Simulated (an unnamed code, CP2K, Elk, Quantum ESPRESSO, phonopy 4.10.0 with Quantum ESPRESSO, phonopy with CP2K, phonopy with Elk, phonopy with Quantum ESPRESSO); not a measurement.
**AlIn (Fm-3m): zone-centre modes from displaced atoms**

Aim: the zone-centre modes of AlIn (Fm-3m) from the forces on displaced atoms, in more than one program.

Calculated with Quantum ESPRESSO 7.5; DFT LDA, scalar-relativistic, plane waves, PseudoDojo norm-conserving pseudopotentials (first level).

The structure was built from a prototype and need not be the compound's stable phase.

## (1) Starting point

The structure is cubic, space group Fm-3m (No. 225). The conventional cell has a = 5.182 Å, b = 5.182 Å, c = 5.182 Å, α = 90.00°, β = 90.00°, γ = 90.00°. Nearest to Al lie 6 In at 2.59 Å. In has 6 Al at 2.59 Å nearest. Farther neighbours are not listed.

## (2) A first look

A cheap run with smearing and empty bands tells whether the crystal has a gap, which sets the smearing width and the k meshes later on.

This step: DFT LDA, scalar-relativistic, plane waves, PAW; PAW set soft_1 (unnamed code).

Contents of input.yaml:

```yaml
crystal:
  lattice:
    - [0.0, 2.59081, 2.59081]
    - [2.59081, 0.0, 2.59081]
    - [2.59081, 2.59081, 0.0]
  atoms:
    - { symbol: Al, position: [0.5, 0.5, 0.5] }
    - { symbol: In, position: [0.0, 0.0, 0.0] }
kpoints:
  mp_grid: { grid: [6, 6, 6] }
hamiltonian:
  xc: lda
  pseudopotentials: { kind: paw, paw: { folder: soft_1 }, xc_functional: pbe }
scf:
  occupations: { method: gaussian, width: 0.1 }
output:
  forces: true
  stress: true
  eigenvalues: true
```

Started as:

```
$ dft run input.yaml --threads 2 --pin off --max-ram 5120MiB --backend cpu --events-out ev --progress --plain --runs-dir out
```

Numbers of over 12 decimals in the logs are rounded to 6 here.

Output:

```text
Engine: dft, x86_64-unknown-linux-gnu
Pseudopotentials: kind: paw
Pseudopotential: Al, paw, valence charge 3, recommended cutoff 420 eV (normal), soft_1/Al.paw
Pseudopotential: In, paw, valence charge 13, recommended cutoff 420 eV (normal), soft_1/In.paw
Functional definition: SPW92
  exchange = slater_x
  correlation = pw_c
Crystal: 2 atoms, lattice volume = 34.781 Å³
Basis set: ecut = 420 eV, 645 PW (Γ)
Bands: 12, of which v1, the nominal top of the filled ones, is band 8 counted from 1 (7 counted from 0)
Symmetry: 48 space group operations
Space group: Fm-3m (ITA 225), of the structure as read, at distance tolerance 3.3e-5 Å
k-points: 16 of 216
Non-local potential: Al, projectors of the file, l = 0: 2, l = 1: 2, l = 2: 1
Non-local potential: In, projectors of the file, l = 0: 2, l = 1: 2, l = 2: 2, l = 3: 1
PAW form: soft (Blöchl's): semilocal exchange-correlation on the pseudo side does not see the compensation charge
[...]
E_ewald      = -1252.078209
  E_core_change = 0.340251  (= ΣΔE_core)
  E_smearing   = -0.002757  (= −TS)
  E_closure    = 0.000000  (closes the sum)
  Σ components = -5968.945955   (vs F -5968.945955, Δ=0.00e0)
--- Forces (eV/Å), atoms counted from 1 ---
  atom   1  Al     0.00000000    -0.00000000     0.00000000
  atom   2  In     0.00000000     0.00000000     0.00000000
  max |Σ_I F_I| component: 9.86e-31 eV/Å
--- Stress (GPa, compression-positive) ---
       24.640640      -0.000000      -0.000000
        0.000000      24.640640      -0.000000
        0.000000       0.000000      24.640640
  P = ⅓ Tr σ = 24.6406 GPa (246.406 kbar)
--- Band table (eV; the first three rows and the last of 16) ---
  k-point 0: bands = [... 4 lower, -3.0709, 0.1278, 14.8351, 14.8351, 14.8351, 18.9561, 18.9561, 18.9561]
  k-point 1: bands = [... 4 lower, -3.0361, 0.6190, 11.9636, 14.6595, 14.6595, 18.0364, 19.0778, 19.0778]
  k-point 2: bands = [... 4 lower, -2.9540, 2.1107, 7.9622, 14.5870, 14.5870, 16.9671, 16.9671, 17.3246]
  k-point 15: bands = [... 4 lower, -2.8459, 6.2701, 7.1865, 8.4183, 9.0464, 15.8884, 17.4125, 21.1045]
[key lines of the parts left out:]
SCF converged after 7 iterations
Free energy (F): -5968.945955 eV
Fermi energy:    11.583274 eV
```

Wall time 0.31 s (2 threads of Intel Xeon 6975P-C (Granite Rapids), shared host); peak memory 0.32 GiB.

Numbers from this step:

| Property | Result |
| --- | --- |
| pressure | 24.64 GPa |
| volume per atom | 17.39 Å³ |
| gap on the k-mesh | 0 eV |

No gap opens on this mesh, so smearing is kept; the start stands at 25 GPa.

## (3) Relaxing the cell, Quantum ESPRESSO LDA

A level has its own equilibrium cell, which is sought here; levels that aren't relaxed below take the first one's cell. Plane waves with PseudoDojo NC potentials: the basis doesn't move with the atoms and converges with the cutoff.

This step: DFT LDA, scalar-relativistic, plane waves, PseudoDojo norm-conserving pseudopotentials (Quantum ESPRESSO 7.5).

Contents of relax.py:

```python
import os
import numpy as np
from ase.io import read, write
from ase.calculators.espresso import Espresso, EspressoProfile
from ase.constraints import FixSymmetry
from ase.optimize import BFGS
from ase.filters import FrechetCellFilter

def calculator(label):
    return Espresso(profile=EspressoProfile(command='mpirun -n 2 pw.x -nk 2', pseudo_dir=os.path.abspath('pseudo')), directory=label,
                    pseudopotentials={'Al': 'Al.upf', 'In': 'In.upf'}, kpts=(14, 14, 14),
                    input_data=dict(ecutwfc=73.0, ecutrho=292.0, occupations='smearing', smearing='fd', degauss=0.00735, conv_thr=1e-10,
                                    mixing_beta=0.7, electron_maxstep=200, tprnfor=True, tstress=True))

atoms = read('POSCAR')
atoms.set_constraint(FixSymmetry(atoms, symprec=1e-3))
atoms.calc = calculator('relax')
opt = BFGS(FrechetCellFilter(atoms), trajectory='relax.traj')
if not opt.run(fmax=0.002, steps=80):
    raise RuntimeError('relaxation not converged')
print('cell', atoms.cell.cellpar().round(4), 'volume per atom', round(atoms.get_volume() / len(atoms), 4))
```

Contents of POSCAR:

```
Al In
 1.0000000000000000
     0.0000000000000000    2.5908099999999998    2.5908099999999998
     2.5908099999999998    0.0000000000000000    2.5908099999999998
     2.5908099999999998    2.5908099999999998    0.0000000000000000
 Al  In 
   1   1
Direct
  0.5000000000000000  0.5000000000000000  0.5000000000000000
  0.0000000000000000  0.0000000000000000 -0.0000000000000000
```

Started as:

```
$ python relax.py
```

Output:

```text
[clock times left out]
Step          Energy          fmax
BFGS:    0    -1865.916489        2.680065
BFGS:    1    -1866.179562        1.915171
BFGS:    2    -1866.502727        0.422642
BFGS:    3    -1866.523510        0.091966
BFGS:    4    -1866.524642        0.006376
BFGS:    5    -1866.524649        0.000165
cell [ 3.9878  3.9878  3.9878 60.     60.     60.    ] volume per atom 22.4216
```

The steps of the relaxation:

| step | energy less that of the first step (eV) | volume (Å³) |
| --- | --- | --- |
| 1 | 0.0000 | 34.78 |
| 2 | -0.2631 | 36.84 |
| 3 | -0.5862 | 42.53 |
| 4 | -0.6070 | 44.30 |
| 5 | -0.6082 | 44.81 |
| 6 | -0.6082 | 44.84 |

| conventional cell, symmetrised | before | after | change |
| --- | --- | --- | --- |
| a (Å) | 5.182 | 5.640 | +8.8 % |
| b (Å) | 5.182 | 5.640 | +8.8 % |
| c (Å) | 5.182 | 5.640 | +8.8 % |
| volume (Å³/atom) | 17.39 | 22.42 | +28.9 % |

The relaxed structure:

```
CELL_PARAMETERS angstrom
0.00000 2.81982 2.81982
2.81982 0.00000 2.81982
2.81982 2.81982 0.00000
ATOMIC_POSITIONS crystal
Al 0.50000 0.50000 0.50000
In 0.00000 0.00000 0.00000
```

Numbers from this step:

- volume per atom: 22.42 Å³

The cutoff is raised for this step, since the stress converges more slowly than the forces and a low one would shrink the cell.

## (4) Forces on displaced atoms, Quantum ESPRESSO LDA (own cell)

At the zone centre all cells move alike, so single atoms of the unit cell are moved, by 0.02 Å along the few directions that symmetry leaves unlike.

Contents of forces.py:

```python
import os
import numpy as np
from ase.io import read, write
from ase.calculators.espresso import Espresso, EspressoProfile
from glob import glob

def calculator(label):
    return Espresso(profile=EspressoProfile(command='mpirun -n 2 pw.x -nk 2', pseudo_dir=os.path.abspath('pseudo')), directory=label,
                    pseudopotentials={'Al': 'Al.upf', 'In': 'In.upf'}, kpts=(14, 14, 14),
                    input_data=dict(ecutwfc=62.0, ecutrho=248.0, occupations='smearing', smearing='fd', degauss=0.00735, conv_thr=1e-10,
                                    mixing_beta=0.7, electron_maxstep=200, tprnfor=True, tstress=False))

forces = []
for name in sorted(glob('POSCAR-*')):
    atoms = read(name, format='vasp')
    atoms.calc = calculator(name.replace('POSCAR', 'disp'))
    forces.append(atoms.get_forces())
    print(name, 'energy', round(atoms.get_potential_energy(), 6), 'eV  largest force', round(float(abs(forces[-1]).max()), 5), 'eV/A', flush=True)
np.save('forces.npy', np.array(forces))
```

Contents of POSCAR:

```
Al In
 1.0000000000000000
     0.0000000000000000    2.8198246000000009    2.8198246000000013
     2.8198246000000005    0.0000000000000000    2.8198246000000009
     2.8198246000000005    2.8198246000000005    0.0000000000000000
 Al  In 
   1   1
Direct
  0.5000000000000000  0.5000000000000001  0.4999999999999999
  0.0000000000000000 -0.0000000000000000  0.0000000000000000
```

Contents of displace.py:

```python
import phonopy
from phonopy.interface.calculator import read_crystal_structure, write_supercells_with_displacements

cell, info = read_crystal_structure('POSCAR', interface_mode='vasp')
ph = phonopy.Phonopy(cell, supercell_matrix=[1, 1, 1], primitive_matrix='P')
ph.generate_displacements(distance=0.02)
write_supercells_with_displacements('vasp', ph.supercell, ph.supercells_with_displacements)
ph.save('phonopy_disp.yaml')
print(len(ph.supercells_with_displacements), 'displaced supercells of', len(ph.supercell), 'atoms')
```

Started as:

```
$ python displace.py
$ python forces.py
```

Output:

```text
POSCAR-001 energy -1866.514324 eV  largest force 0.05058 eV/A
POSCAR-002 energy -1866.514324 eV  largest force 0.05058 eV/A
```

The largest force component is 0.051 eV/Å.

## (5) From forces to phonons, Quantum ESPRESSO LDA (own cell)

Forces over shifts give the constants, symmetry fills in the rest, and the drift of the forces is removed so that the acoustic modes vanish at Γ.

Contents of phonons.py:

```python
import numpy as np
import phonopy

ph = phonopy.load('phonopy_disp.yaml', produce_fc=False, is_nac=False)
f = np.load('forces.npy')
ph.forces = f - f.mean(axis=1, keepdims=True)
ph.produce_force_constants()
ph.symmetrize_force_constants()
ph.run_qpoints([[0, 0, 0]])
print('THz', np.round(ph.qpoints.frequencies[0], 3))
ph.set_irreps([0, 0, 0], degeneracy_tolerance=0.05)
ph.show_irreps()
```

Started as:

```
$ python phonons.py
```

Output:

```text
THz [-0.     0.     0.     6.325  6.325  6.325]

-------------------------------
  Irreducible representations
-------------------------------
q-point: [0. 0. 0.]
Point group: m-3m
Point group at q-point: m-3m

Original rotation matrices:

     1         2         3         4         5         6
 --------  --------  --------  --------  --------  --------
  1  0  0  -1  0  0   1  1  1  -1 -1 -1   0  1  0   0 -1  0
  0  1  0   0 -1  0   0  0 -1   0  0  1   1  0  0  -1  0  0
  0  0  1   0  0 -1  -1  0  0   1  0  0  -1 -1 -1   1  1  1

     7         8         9        10        11        12
 --------  --------  --------  --------  --------  --------
  0  0 -1   0  0  1  -1 -1 -1   1  1  1   0 -1  0   0  1  0
  1  1  1  -1 -1 -1   0  0  1   0  0 -1  -1  0  0   1  0  0
  0 -1  0   0  1  0   0  1  0   0 -1  0   0  0 -1   0  0  1

    13        14        15        16        17        18
 --------  --------  --------  --------  --------  --------
  0  0  1   0  0 -1  -1  0  0   1  0  0   0  0  1   0  0 -1
 -1 -1 -1   1  1  1   0 -1  0   0  1  0   1  0  0  -1  0  0
  1  0  0  -1  0  0   1  1  1  -1 -1 -1   0  1  0   0 -1  0

    19        20        21        22        23        24
 --------  --------  --------  --------  --------  --------
 -1  0  0   1  0  0  -1 -1 -1   1  1  1   0 -1  0   0  1  0
  1  1  1  -1 -1 -1   0  1  0   0 -1  0   0  0 -1   0  0  1
  0  0 -1   0  0  1   1  0  0  -1  0  0   1  1  1  -1 -1 -1

    25        26        27        28        29        30
 --------  --------  --------  --------  --------  --------
  0  1  0   0 -1  0   0  0 -1   0  0  1   1  0  0  -1  0  0
 -1 -1 -1   1  1  1   0 -1  0   0  1  0   0  0  1   0  0 -1
  0  0  1   0  0 -1  -1  0  0   1  0  0  -1 -1 -1   1  1  1

    31        32        33        34        35        36
 --------  --------  --------  --------  --------  --------
  1  1  1  -1 -1 -1   0  1  0   0 -1  0   0  0 -1   0  0  1
[...]
37        38        39        40        41        42
 --------  --------  --------  --------  --------  --------
[...]
43        44        45        46        47        48
 --------  --------  --------  --------  --------  --------
[...]
Transformation matrix:

 0.000  0.500  0.500
 0.500 -0.000  0.500
 0.500  0.500  0.000

Rotation matrices after transformation matrix:

     E         i        C4        S4       C4^2       sgh
 --------  --------  --------  --------  --------  --------
[...]
C4        S4       C4^2       sgh       C2        sgd
 --------  --------  --------  --------  --------  --------
[...]
C4^2       sgh       C2        sgd       C3        S6
 --------  --------  --------  --------  --------  --------
[...]
C2        sgd       C3        S6        C4        S4
 --------  --------  --------  --------  --------  --------
[...]
C3        S6        C2        sgd       C3        S6
 --------  --------  --------  --------  --------  --------
[...]
C4        S4        C3        S6        C4        S4
 --------  --------  --------  --------  --------  --------
[...]
0  1  0   0 -1  0   0  0  1   0  0 -1   0  0  1   0  0 -1
  1  0  0  -1  0  0   1  0  0  -1  0  0   0 -1  0   0  1  0

    C3        S6        C2        sgd       C3        S6
 --------  --------  --------  --------  --------  --------
  0 -1  0   0  1  0  -1  0  0   1  0  0   0 -1  0   0  1  0
  0  0  1   0  0 -1   0  0  1   0  0 -1   0  0 -1   0  0  1
 -1  0  0   1  0  0   0  1  0   0 -1  0   1  0  0  -1  0  0

    C2        sgd       C3        S6        C4        S4
 --------  --------  --------  --------  --------  --------
 -1  0  0   1  0  0   0  1  0   0 -1  0   1  0  0  -1  0  0
  0  0 -1   0  0  1   0  0 -1   0  0  1   0  0 -1   0  0  1
  0 -1  0   0  1  0  -1  0  0   1  0  0   0  1  0   0 -1  0

Character table:

  1 (   0.000): T1u
    ( 3,   0.0) ( 3, 180.0) ( 1,   0.0) ( 1, 180.0) ( 1, 180.0) ( 1,   0.0)
    ( 1,   0.0) ( 1, 180.0) ( 1, 180.0) ( 1,   0.0) ( 1, 180.0) ( 1,   0.0)
    ( 1, 180.0) ( 1,   0.0) ( 1, 180.0) ( 1,   0.0) ( 0,   0.0) ( 0,   0.0)
    ( 1, 180.0) ( 1,   0.0) ( 0,   0.0) ( 0,   0.0) ( 1,   0.0) ( 1, 180.0)
    ( 0,   0.0) ( 0,   0.0) ( 1, 180.0) ( 1,   0.0) ( 0,   0.0) ( 0,   0.0)
    ( 1,   0.0) ( 1, 180.0) ( 0,   0.0) ( 0,   0.0) ( 1,   0.0) ( 1, 180.0)
    ( 0,   0.0) ( 0,   0.0) ( 1, 180.0) ( 1,   0.0) ( 0,   0.0) ( 0,   0.0)
    ( 1, 180.0) ( 1,   0.0) ( 0,   0.0) ( 0,   0.0) ( 1,   0.0) ( 1, 180.0)

  4 (   6.325): T1u
    ( 3,   0.0) ( 3, 180.0) ( 1,   0.0) ( 1, 180.0) ( 1, 180.0) ( 1,   0.0)
    ( 1,   0.0) ( 1, 180.0) ( 1, 180.0) ( 1,   0.0) ( 1, 180.0) ( 1,   0.0)
    ( 1, 180.0) ( 1,   0.0) ( 1, 180.0) ( 1,   0.0) ( 0,   0.0) ( 0,   0.0)
    ( 1, 180.0) ( 1,   0.0) ( 0,   0.0) ( 0,   0.0) ( 1,   0.0) ( 1, 180.0)
    ( 0,   0.0) ( 0,   0.0) ( 1, 180.0) ( 1,   0.0) ( 0,   0.0) ( 0,   0.0)
    ( 1,   0.0) ( 1, 180.0) ( 0,   0.0) ( 0,   0.0) ( 1,   0.0) ( 1, 180.0)
    ( 0,   0.0) ( 0,   0.0) ( 1, 180.0) ( 1,   0.0) ( 0,   0.0) ( 0,   0.0)
    ( 1, 180.0) ( 1,   0.0) ( 0,   0.0) ( 0,   0.0) ( 1,   0.0) ( 1, 180.0)
```

Numbers from this step:

```yaml
highest_optical_zone_centre_mode_no_lo_to_term: 211.0 cm⁻¹
lowest_optical_zone_centre_mode: 211.0 cm⁻¹
```

No LO-TO term; unit eigenvectors of the mass-weighted matrix. The modes at Γ (shares of kinetic energy by element, %):

| mode | frequency (cm⁻¹) | symmetry | Al % | In % |
| --- | --- | --- | --- | --- |
| 1 | 0.0 | T1u | 19 | 81 |
| 2 | 0.0 | T1u | 19 | 81 |
| 3 | 0.0 | T1u | 19 | 81 |
| 4 | 211.0 | T1u | 81 | 19 |
| 5 | 211.0 | T1u | 81 | 19 |
| 6 | 211.0 | T1u | 81 | 19 |

Displacements in mode 4 (211.0 cm⁻¹), the largest set to 1:
```
Al1  0.00  0.00  1.00
In2  0.00  0.00 -0.24
```

The lowest optical mode at Γ lies at 211 cm⁻¹.

## (6) The level's own cell, CP2K LDA DZVP-MOLOPT-SR-GTH

A level has its own equilibrium cell, which is sought here; levels that aren't relaxed below take the first one's cell. Gaussian orbitals (DZVP-MOLOPT-SR-GTH) carry the states and a plane-wave grid the density; both limit the forces.

This step: DFT LDA, Gaussian and plane waves, DZVP-MOLOPT-SR-GTH basis, GTH pseudopotentials (CP2K 2026.2).

Contents of relax.py:

```python
import os
import numpy as np
from ase.io import read, write
from ase.units import Rydberg
from ase.calculators.cp2k import CP2K
from ase.constraints import FixSymmetry
from ase.optimize import BFGS
from ase.filters import FrechetCellFilter

INP = '''&FORCE_EVAL
 &DFT
  &XC
   &XC_FUNCTIONAL PADE
   &END
  &END
  &MGRID
   REL_CUTOFF 60
  &END
  &QS
   EPS_DEFAULT 1E-12
  &END
  &KPOINTS
   SCHEME MONKHORST-PACK 14 14 14
   GAMMA_CENTERED T
  &END
  &SCF
   EPS_SCF 2E-8
   SCF_GUESS ATOMIC
   ADDED_MOS 8
   &DIAGONALIZATION
   &END
   &MIXING
    METHOD BROYDEN_MIXING
    ALPHA 0.2
    NBUFFER 10
   &END
   &SMEAR
    METHOD FERMI_DIRAC
    ELECTRONIC_TEMPERATURE 1160
   &END
  &END
 &END
&END'''

def calculator(label):
    return CP2K(command='mpirun -n 2 cp2k.psmp -s', label=label, xc=None, basis_set='DZVP-MOLOPT-SR-GTH', basis_set_file='BASIS_MOLOPT',
                potential_file='GTH_POTENTIALS', pseudo_potential='GTH-PADE', cutoff=800 * Rydberg, max_scf=200,
                stress_tensor=True, print_level='MEDIUM', inp=INP)

atoms = read('POSCAR')
atoms.set_constraint(FixSymmetry(atoms, symprec=1e-3))
atoms.calc = calculator('relax')
opt = BFGS(FrechetCellFilter(atoms), trajectory='relax.traj')
if not opt.run(fmax=0.002, steps=80):
    raise RuntimeError('relaxation not converged')
print('cell', atoms.cell.cellpar().round(4), 'volume per atom', round(atoms.get_volume() / len(atoms), 4))
```

POSCAR is that of step 4.

Started as:

```
$ python relax.py
```

Output:

```text
[clock times left out]
Step          Energy          fmax
BFGS:    0    -1590.640833        0.057901
BFGS:    1    -1590.640965        0.048567
BFGS:    2    -1590.641281        0.000517
cell [ 3.9981  3.9981  3.9981 60.     60.     60.    ] volume per atom 22.5948
```

Relaxation path:

| step | energy less that of the first step (eV) | volume (Å³) |
| --- | --- | --- |
| 1 | 0.0000 | 44.84 |
| 2 | -0.0001 | 44.90 |
| 3 | -0.0004 | 45.19 |

| conventional cell, symmetrised | before | after | change |
| --- | --- | --- | --- |
| a (Å) | 5.640 | 5.654 | +0.3 % |
| b (Å) | 5.640 | 5.654 | +0.3 % |
| c (Å) | 5.640 | 5.654 | +0.3 % |
| volume (Å³/atom) | 22.42 | 22.59 | +0.8 % |

The relaxed structure:

```
CELL_PARAMETERS angstrom
0.00000 2.82707 2.82707
2.82707 0.00000 2.82707
2.82707 2.82707 0.00000
ATOMIC_POSITIONS crystal
Al 0.50000 0.50000 0.50000
In 0.00000 0.00000 0.00000
```

Worked out from the results:

- volume per atom: 22.59 Å³

Its volume is 0.8 % above that of the first level.

## (7) Displaced cells, CP2K LDA DZVP-MOLOPT-SR-GTH (own cell)

Contents of forces.py:

```python
import os
import numpy as np
from ase.io import read, write
from ase.units import Rydberg
from ase.calculators.cp2k import CP2K
from glob import glob

INP = '''&FORCE_EVAL
 &DFT
  &XC
   &XC_FUNCTIONAL PADE
   &END
  &END
  &MGRID
   REL_CUTOFF 60
  &END
  &QS
   EPS_DEFAULT 1E-12
  &END
  &KPOINTS
   SCHEME MONKHORST-PACK 14 14 14
   GAMMA_CENTERED T
  &END
  &SCF
   EPS_SCF 2E-8
   SCF_GUESS ATOMIC
   ADDED_MOS 8
   &DIAGONALIZATION
   &END
   &MIXING
    METHOD BROYDEN_MIXING
    ALPHA 0.2
    NBUFFER 10
   &END
   &SMEAR
    METHOD FERMI_DIRAC
    ELECTRONIC_TEMPERATURE 1160
   &END
  &END
 &END
&END'''

def calculator(label):
    return CP2K(command='mpirun -n 2 cp2k.psmp -s', label=label, xc=None, basis_set='DZVP-MOLOPT-SR-GTH', basis_set_file='BASIS_MOLOPT',
                potential_file='GTH_POTENTIALS', pseudo_potential='GTH-PADE', cutoff=800 * Rydberg, max_scf=200,
                stress_tensor=False, print_level='MEDIUM', inp=INP)

forces = []
for name in sorted(glob('POSCAR-*')):
    atoms = read(name, format='vasp')
    atoms.calc = calculator(name.replace('POSCAR', 'disp'))
    forces.append(atoms.get_forces())
    print(name, 'energy', round(atoms.get_potential_energy(), 6), 'eV  largest force', round(float(abs(forces[-1]).max()), 5), 'eV/A', flush=True)
    atoms.calc.close()
np.save('forces.npy', np.array(forces))
```

Contents of POSCAR:

```
Al In
 1.0000000000000000
     0.0000000000000000    2.8270682999999996    2.8270683000000005
     2.8270683000000001    0.0000000000000000    2.8270682999999996
     2.8270683000000001    2.8270682999999992    0.0000000000000000
 Al  In 
   1   1
Direct
  0.5000000000000001  0.4999999999999999  0.5000000000000001
  0.0000000000000000  0.0000000000000000  0.0000000000000000
```

displace.py is that of step 4.

Started as:

```
$ python displace.py
$ python forces.py
```

Output:

```text
POSCAR-001 energy -1590.640569 eV  largest force 0.0504 eV/A
POSCAR-002 energy -1590.640569 eV  largest force 0.0504 eV/A
```

Numbers from this step:

```
net force left over, by displaced cell : 0, 1.00e-5 eV/Å
```

The largest force component is 0.050 eV/Å.

(Part 1 of 2 ends here.)

[Host names and launcher messages were left out of these logs when they were recorded.]

[Logs are printed without paths, hosts, clocks, repeated set-up lines and the standing remarks that a program may print on its own settings, such as how far it seeks lower states.]

[Hosts, paths, dates, database ids (printed as entryN), source tags and the programs' standing remarks are cut or masked in the printed files.]
